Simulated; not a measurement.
# Charge trapping in a frame of ionic liquid EMIM+ Cl- from 300 K (100 atoms), part 2 of 6

Does an extra electron or hole in a frame of ionic liquid EMIM+ Cl- from 300 K (100 atoms) stay spread out, or do the atoms trap it?

Kohn-Sham DFT, LDA, PAW (set soft_2), plane waves.

The cell: 30 C, 10 N, 55 H and 5 Cl. The network of contacts between molecules at the start is that of the classical potential that made the cell. The Brillouin zone is sampled at Γ only, in a cell whose shortest periodic width is 10 Å. The liquid is relaxed first.

So far. Step 2 (Single point at the start): The r.m.s. force at the start is 1.0 eV/Å.

**3. Relaxation**

The atoms are relaxed in the fixed cell, aiming at the force tolerance of the input.

The input, input.yaml:

```yaml
crystal:
  lattice:
    - [10.09864, 0.0, 0.0]
    - [0.0, 10.09864, 0.0]
    - [0.0, 0.0, 10.09864]
  atoms:
    [... the 100 atom lines of step 2 ...]
kpoints:
  mp_grid: { grid: [1, 1, 1] }
hamiltonian:
  xc: lda
scf:
  occupations: { method: fermi_dirac, width: 0.05 }
output:
  forces: true
relax:
  f_tol: 0.06
  max_steps: 150
```

On the command line:

```bash
dft run input.yaml --threads 4 --pin off --max-ram 8192MiB --backend cpu --events-out ev --progress --plain --runs-dir out
```

Numbers of over 12 decimals in the logs are rounded to 6 here.

Output:

```text
[...]
Crystal: 100 atoms, lattice volume = 1029.885 Å³
Basis set: ecut = 420 eV, 20005 PW (Γ)
Bands: 230, of which v1, the nominal top of the filled ones, is band 130 counted from 1 (129 counted from 0)
Symmetry: 1 space group operations
[...]
k-points: 1
[...]
SCF iter   1: F=—  HF=-17115.368352 eV  |F-HF|=—  |Δ(HF+E_count)|=         —  Δρ=1.07e-2  dr2=9.06e-1  ethr=1.77e-3  ⟨swp⟩=6.0  Hψ=1060  notcnv=0  defer=24
[...]
SCF iter   6: F=-17115.058422 eV  HF=-17115.058454 eV  |F-HF|=3.18e-5  |Δ(HF+E_count)|=   1.24e-5  Δρ=7.61e-5  dr2=7.04e-5  ethr=3.46e-8  ⟨swp⟩=3.0  Hψ=671  notcnv=0
SCF 1 converged in 6 iterations: F = -17115.058422 eV  dr2 = 7.04e-5
[...]
relax step   1: F+E_penalty+E_count = -17115.05842175 eV  Δ(F+E_penalty+E_count) = +0.000e0 eV  max|allowed force component| = 4.214e0 eV/Å  Δτ_max = 0.0000 Å  (6 SCF iters, dr2 threshold 9.00e-5 eV, accepted)
[...]
relax step   2: F+E_penalty+E_count = -17118.85293518 eV  Δ(F+E_penalty+E_count) = -3.795e0 eV  max|allowed force component| = 1.925e0 eV/Å  Δτ_max = 0.1948 Å  (6 SCF iters, dr2 threshold 1.00e-4 eV, accepted)
[...]
relax step   3: F+E_penalty+E_count = -17119.70766441 eV  Δ(F+E_penalty+E_count) = -8.547e-1 eV  max|allowed force component| = 8.437e-1 eV/Å  Δτ_max = 0.1948 Å  (6 SCF iters, dr2 threshold 1.00e-4 eV, accepted)
relax step   4: F+E_penalty+E_count = -17120.01005414 eV  Δ(F+E_penalty+E_count) = -3.024e-1 eV  max|allowed force component| = 3.094e-1 eV/Å  Δτ_max = 0.1907 Å  (6 SCF iters, dr2 threshold 1.00e-4 eV, accepted)
relax step   5: F+E_penalty+E_count = -17120.24027451 eV  Δ(F+E_penalty+E_count) = -2.302e-1 eV  max|allowed force component| = 3.323e-1 eV/Å  Δτ_max = 0.1950 Å  (7 SCF iters, dr2 threshold 1.29e-5 eV, accepted)
relax step   6: F+E_penalty+E_count = -17120.40670032 eV  Δ(F+E_penalty+E_count) = -1.664e-1 eV  max|allowed force component| = 5.367e-1 eV/Å  Δτ_max = 0.1911 Å  (7 SCF iters, dr2 threshold 1.49e-5 eV, accepted)
relax step   7: F+E_penalty+E_count = -17120.52911925 eV  Δ(F+E_penalty+E_count) = -1.224e-1 eV  max|allowed force component| = 7.280e-1 eV/Å  Δτ_max = 0.1947 Å  (6 SCF iters, dr2 threshold 1.00e-4 eV, accepted)
relax step   8: F+E_penalty+E_count = -17120.63675115 eV  Δ(F+E_penalty+E_count) = -1.076e-1 eV  max|allowed force component| = 7.303e-1 eV/Å  Δτ_max = 0.1901 Å  (5 SCF iters, dr2 threshold 1.00e-4 eV, accepted)
relax step   9: F+E_penalty+E_count = -17120.65677267 eV  Δ(F+E_penalty+E_count) = -2.002e-2 eV  max|allowed force component| = 7.083e-1 eV/Å  Δτ_max = 0.2000 Å  (6 SCF iters, dr2 threshold 1.00e-4 eV, accepted)
relax step  10: F+E_penalty+E_count = -17120.79404561 eV  Δ(F+E_penalty+E_count) = -1.373e-1 eV  max|allowed force component| = 2.019e-1 eV/Å  Δτ_max = 0.2000 Å  (6 SCF iters, dr2 threshold 1.00e-4 eV, accepted)
relax step  11: F+E_penalty+E_count = -17120.84353800 eV  Δ(F+E_penalty+E_count) = -4.949e-2 eV  max|allowed force component| = 1.699e-1 eV/Å  Δτ_max = 0.1486 Å  (9 SCF iters, accepted)
relax step  12: F+E_penalty+E_count = -17120.86690597 eV  Δ(F+E_penalty+E_count) = -2.337e-2 eV  max|allowed force component| = 1.612e-1 eV/Å  Δτ_max = 0.1014 Å  (9 SCF iters, accepted)
relax step  13: F+E_penalty+E_count = -17120.88893958 eV  Δ(F+E_penalty+E_count) = -2.203e-2 eV  max|allowed force component| = 8.800e-2 eV/Å  Δτ_max = 0.1287 Å  (6 SCF iters, dr2 threshold 1.84e-5 eV, accepted)
relax step  14: F+E_penalty+E_count = -17120.90225649 eV  Δ(F+E_penalty+E_count) = -1.332e-2 eV  max|allowed force component| = 7.363e-2 eV/Å  Δτ_max = 0.1035 Å  (9 SCF iters, accepted)
relax step  15: F+E_penalty+E_count = -17120.90924382 eV  Δ(F+E_penalty+E_count) = -6.987e-3 eV  max|allowed force component| = 2.316e-1 eV/Å  Δτ_max = 0.1946 Å  (9 SCF iters, accepted)
relax step  16: F+E_penalty+E_count = -17120.92804695 eV  Δ(F+E_penalty+E_count) = -1.880e-2 eV  max|allowed force component| = 2.541e-1 eV/Å  Δτ_max = 0.1135 Å  (6 SCF iters, dr2 threshold 3.76e-5 eV, accepted)
relax step  17: F+E_penalty+E_count = -17120.94987152 eV  Δ(F+E_penalty+E_count) = -2.182e-2 eV  max|allowed force component| = 1.348e-1 eV/Å  Δτ_max = 0.1109 Å  (5 SCF iters, dr2 threshold 6.46e-5 eV, accepted)
relax step  18: F+E_penalty+E_count = -17120.97364189 eV  Δ(F+E_penalty+E_count) = -2.377e-2 eV  max|allowed force component| = 1.108e-1 eV/Å  Δτ_max = 0.1949 Å  (7 SCF iters, dr2 threshold 5.11e-6 eV, accepted)
relax step  19: F+E_penalty+E_count = -17120.98551672 eV  Δ(F+E_penalty+E_count) = -1.187e-2 eV  max|allowed force component| = 1.087e-1 eV/Å  Δτ_max = 0.1427 Å  (9 SCF iters, accepted)
relax step  20: F+E_penalty+E_count = -17120.99524352 eV  Δ(F+E_penalty+E_count) = -9.727e-3 eV  max|allowed force component| = 1.448e-1 eV/Å  Δτ_max = 0.1385 Å  (7 SCF iters, dr2 threshold 7.99e-6 eV, accepted)
relax step  21: F+E_penalty+E_count = -17121.00130801 eV  Δ(F+E_penalty+E_count) = -6.064e-3 eV  max|allowed force component| = 9.677e-2 eV/Å  Δτ_max = 0.0887 Å  (6 SCF iters, dr2 threshold 2.02e-5 eV, accepted)
relax step  22: F+E_penalty+E_count = -17121.00574638 eV  Δ(F+E_penalty+E_count) = -4.438e-3 eV  max|allowed force component| = 7.703e-2 eV/Å  Δτ_max = 0.0642 Å  (6 SCF iters, dr2 threshold 4.18e-6 eV, accepted)
relax step  23: F+E_penalty+E_count = -17121.00868406 eV  Δ(F+E_penalty+E_count) = -2.938e-3 eV  max|allowed force component| = 9.579e-2 eV/Å  Δτ_max = 0.1109 Å  (9 SCF iters, accepted)
relax step  24: F+E_penalty+E_count = -17121.01382766 eV  Δ(F+E_penalty+E_count) = -5.144e-3 eV  max|allowed force component| = 1.000e-1 eV/Å  Δτ_max = 0.0746 Å  (6 SCF iters, dr2 threshold 5.81e-6 eV, accepted)
relax step  25: F+E_penalty+E_count = -17121.01933131 eV  Δ(F+E_penalty+E_count) = -5.504e-3 eV  max|allowed force component| = 4.687e-2 eV/Å  Δτ_max = 0.0952 Å  (6 SCF iters, dr2 threshold 1.00e-5 eV, accepted)
relax step  26: F+E_penalty+E_count = -17121.01933230 eV  Δ(F+E_penalty+E_count) = -9.899e-7 eV  max|allowed force component| = 4.688e-2 eV/Å  Δτ_max = 0.0000 Å  (4 SCF iters, accepted)
relax step  27: F+E_penalty+E_count = -17121.02602241 eV  Δ(F+E_penalty+E_count) = -6.690e-3 eV  max|allowed force component| = 1.007e-1 eV/Å  Δτ_max = 0.1944 Å  (9 SCF iters, accepted)
relax step  28: F+E_penalty+E_count = -17121.03089447 eV  Δ(F+E_penalty+E_count) = -4.872e-3 eV  max|allowed force component| = 1.333e-1 eV/Å  Δτ_max = 0.1192 Å  (6 SCF iters, dr2 threshold 1.01e-5 eV, accepted)
relax step  29: F+E_penalty+E_count = -17121.03779663 eV  Δ(F+E_penalty+E_count) = -6.902e-3 eV  max|allowed force component| = 1.831e-1 eV/Å  Δτ_max = 0.1513 Å  (6 SCF iters, dr2 threshold 1.78e-5 eV, accepted)
relax step  30: F+E_penalty+E_count = -17121.04366958 eV  Δ(F+E_penalty+E_count) = -5.873e-3 eV  max|allowed force component| = 2.437e-1 eV/Å  Δτ_max = 0.0923 Å  (5 SCF iters, dr2 threshold 3.35e-5 eV, accepted)
relax step  31: F+E_penalty+E_count = -17121.04608306 eV  Δ(F+E_penalty+E_count) = -2.413e-3 eV  max|allowed force component| = 3.540e-1 eV/Å  Δτ_max = 0.1151 Å  (5 SCF iters, dr2 threshold 5.94e-5 eV, accepted)
relax step  32: F+E_penalty+E_count = -17121.05432634 eV  Δ(F+E_penalty+E_count) = -8.243e-3 eV  max|allowed force component| = 3.571e-1 eV/Å  Δτ_max = 0.0799 Å  (5 SCF iters, dr2 threshold 1.00e-4 eV, accepted)
relax step  33: F+E_penalty+E_count = -17121.06084371 eV  Δ(F+E_penalty+E_count) = -6.517e-3 eV  max|allowed force component| = 2.311e-1 eV/Å  Δτ_max = 0.0498 Å  (4 SCF iters, dr2 threshold 1.00e-4 eV, accepted)
relax step  34: F+E_penalty+E_count = -17121.05206216 eV  Δ(F+E_penalty+E_count) = +8.782e-3 eV  max|allowed force component| = 1.116e-1 eV/Å  Δτ_max = 0.2000 Å  (6 SCF iters, dr2 threshold 2.24e-5 eV, rejected (line search))
relax step  35: F+E_penalty+E_count = -17121.06925626 eV  Δ(F+E_penalty+E_count) = -8.413e-3 eV  max|allowed force component| = 7.783e-2 eV/Å  Δτ_max = 0.0975 Å  (9 SCF iters, accepted)
relax step  36: F+E_penalty+E_count = -17121.07332884 eV  Δ(F+E_penalty+E_count) = -4.073e-3 eV  max|allowed force component| = 7.828e-2 eV/Å  Δτ_max = 0.0977 Å  (8 SCF iters, accepted)
relax step  37: F+E_penalty+E_count = -17121.07709281 eV  Δ(F+E_penalty+E_count) = -3.764e-3 eV  max|allowed force component| = 1.193e-1 eV/Å  Δτ_max = 0.1465 Å  (9 SCF iters, accepted)
relax step  38: F+E_penalty+E_count = -17121.07921370 eV  Δ(F+E_penalty+E_count) = -2.121e-3 eV  max|allowed force component| = 8.918e-2 eV/Å  Δτ_max = 0.0607 Å  (5 SCF iters, dr2 threshold 1.42e-5 eV, accepted)
relax step  39: F+E_penalty+E_count = -17121.08240189 eV  Δ(F+E_penalty+E_count) = -3.188e-3 eV  max|allowed force component| = 5.334e-2 eV/Å  Δτ_max = 0.0879 Å  (6 SCF iters, dr2 threshold 4.44e-6 eV, accepted)
relax step  40: F+E_penalty+E_count = -17121.08240271 eV  Δ(F+E_penalty+E_count) = -8.125e-7 eV  max|allowed force component| = 5.319e-2 eV/Å  Δτ_max = 0.0000 Å  (4 SCF iters, accepted)
relax step  41: F+E_penalty+E_count = -17121.08296226 eV  Δ(F+E_penalty+E_count) = -5.596e-4 eV  max|allowed force component| = 8.230e-2 eV/Å  Δτ_max = 0.1798 Å  (9 SCF iters, accepted)
relax step  42: F+E_penalty+E_count = -17121.08328117 eV  Δ(F+E_penalty+E_count) = -3.189e-4 eV  max|allowed force component| = 1.655e-1 eV/Å  Δτ_max = 0.1448 Å  (6 SCF iters, dr2 threshold 6.73e-6 eV, accepted)
relax step  43: F+E_penalty+E_count = -17121.08846669 eV  Δ(F+E_penalty+E_count) = -5.186e-3 eV  max|allowed force component| = 8.122e-2 eV/Å  Δτ_max = 0.0715 Å  (5 SCF iters, dr2 threshold 2.74e-5 eV, accepted)
relax step  44: F+E_penalty+E_count = -17121.09123784 eV  Δ(F+E_penalty+E_count) = -2.771e-3 eV  max|allowed force component| = 5.000e-2 eV/Å  Δτ_max = 0.0255 Å  (7 SCF iters, accepted)
[...]
relax step  45: F+E_penalty+E_count = -17121.09897177 eV  Δ(F+E_penalty+E_count) = -7.734e-3 eV  max|allowed force component| = 4.654e-2 eV/Å  Δτ_max = 0.1334 Å  (9 SCF iters, accepted)
SCF converged after 9 iterations
Free energy (F): -17121.098972 eV
[...]
Internal energy: -17121.098972 eV  (E = F + TS)
E sigma→0 (E₀):  -17121.098972 eV
Fermi energy:    1.863577 eV
[...]
--- Forces (eV/Å), atoms counted from 1 ---
  atom   1  C      0.00386225    -0.00106519     0.00999817
  atom   2  C      0.00454362     0.00074035     0.00043064
  atom   3  N      0.00604465    -0.00613340    -0.00001951
  atom   4  C      0.00713600    -0.00316050     0.00513159
  atom   5  C      0.00704896    -0.00524966    -0.00698607
  atom   6  N      0.00082341    -0.00155198     0.00523485
  atom   7  C     -0.00687033    -0.00556388     0.00070947
  atom   8  C      0.00202043    -0.00027298    -0.01289902
  atom   9  H      0.00047123    -0.00436579    -0.00379252
  atom  10  H      0.00058288     0.00133961    -0.00069767
  atom  11  H      0.00289267    -0.00155065    -0.00003850
  atom  12  H      0.00035990     0.00359117    -0.00271075
  atom  13  H     -0.00383845    -0.00064107     0.00336231
  atom  14  H     -0.00748934     0.00662475     0.00099401
[...]
atom  99  Cl    -0.00327906    -0.00538309     0.00729677
  atom 100  Cl     0.01033619    -0.00884253     0.00614057
  max |Σ_I F_I| component: 3.44e-5 eV/Å
--- Relaxed structure (45 steps of the walk, 44 accepted, 0 SCFs on fresh bases) ---
  F+E_penalty+E_count = -17121.09897177 eV   max|allowed force component| = 4.654e-2 eV/Å
  atoms:
    - { symbol: C, position: [0.718007, 0.687715, 1.029952] }
    - { symbol: C, position: [0.709594, 0.779112, 0.147024] }
    - { symbol: N, position: [0.610043, 0.881626, 0.131684] }
    - { symbol: C, position: [0.622367, 0.991298, 0.053105] }
[...]
- { symbol: Cl, position: [0.177103, 0.227884, 0.475908] }
```

Wall time 2.6 min (4 threads of Arm Neoverse V2, shared host); peak memory 0.95 GiB.

The relaxation converged after 45 steps, 6.04 eV below its start, with a largest force component of 0.047 eV/Å.

[end of part 2 of 6]

[Logs are printed without paths, hosts, clocks, repeated set-up lines and the standing remarks that a program may print on its own settings, such as how far it seeks lower states.]

[Hosts, paths, dates, database ids (printed as entryN), source tags and the programs' standing remarks are cut or masked in the printed files.]
